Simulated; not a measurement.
MoS2/Hf2CO2 (heterobilayer), computed twice by G0W0.

The cell holds 8 atoms: 1 Mo, 2 S, 1 C, 2 Hf and 2 O. Cell: a = 3.195 Å, b = 3.195 Å, c = 43.900 Å, α = 90.0°, β = 90.0°, γ = 120.0°. Regions: layer 1 (MoS2), 3 atoms (1 Mo and 2 S); layer 2 (Hf2CO2), 5 atoms (1 C, 2 Hf and 2 O). Vacuum lies along c.

```xyz
8
Lattice="3.1953 0.0000 0.0000 -1.5976 2.7672 0.0000 0.0000 0.0000 43.9000" Properties=species:S:1:pos:R:3
Mo    0.0000    1.8448   18.3071
S     1.5976    0.9224   19.8402
S     1.5976    0.9224   16.7706
C     1.5976    0.9224   24.8083
Hf    0.0000    1.8448   26.1782
Hf    0.0000    0.0000   23.4383
O     0.0000    0.0000   27.1294
O     0.0000    1.8448   22.4963
```

The structure was relaxed with PBEsol-D3(BJ). The runs that relaxed it are not among those shown. Spin-orbit coupling is left out unless a run names it. PAW set soft_2, made with PBE.

The first (start PBEsol, 6×6×1 mesh, 359 empty bands, screening to 55 eV; 4 threads of Arm Neoverse V1, shared host) gave, on its mesh: starting gap 0.79 eV, G0W0 gap 1.45 eV, mean of 1 + 4πα/V (set by the cell height) 3.89, 5.9 min.

The second gave: starting gap 0.79 eV, G0W0 gap 1.38 eV, mean of 1 + 4πα/V (set by the cell height) 3.90, 91 s.

**Question.** What was changed in the input? Choose among start, files, mesh, bands and cutoff, frequency model or another key.

Changed: empty bands from 359 to 144 and screening cutoff (eV) from 55.0 to 30. The starting gap stayed, which rules out the functional and points to the GW step. Other changes could give like numbers; this is the one that was made.

Limits: not at the basis limit; coarse mesh for a sheet; no spin-orbit coupling.

[Paths, hosts, dates, memory and timing lines, banners, echoed tables and standing remarks are left out of the program output.]

[Logs are printed without paths, hosts, clocks, repeated set-up lines and the standing remarks that a program may print on its own settings, such as how far it seeks lower states.]

[Runs of the session that timed out or met a known fault of the program may be left out.]

[Cells called generated may have been cut or substituted from an entry of the Crystallography Open Database or the Materials Project.]

[Hosts, paths, dates, database ids (printed as entryN), source tags and the programs' standing remarks are cut or masked in the printed files.]
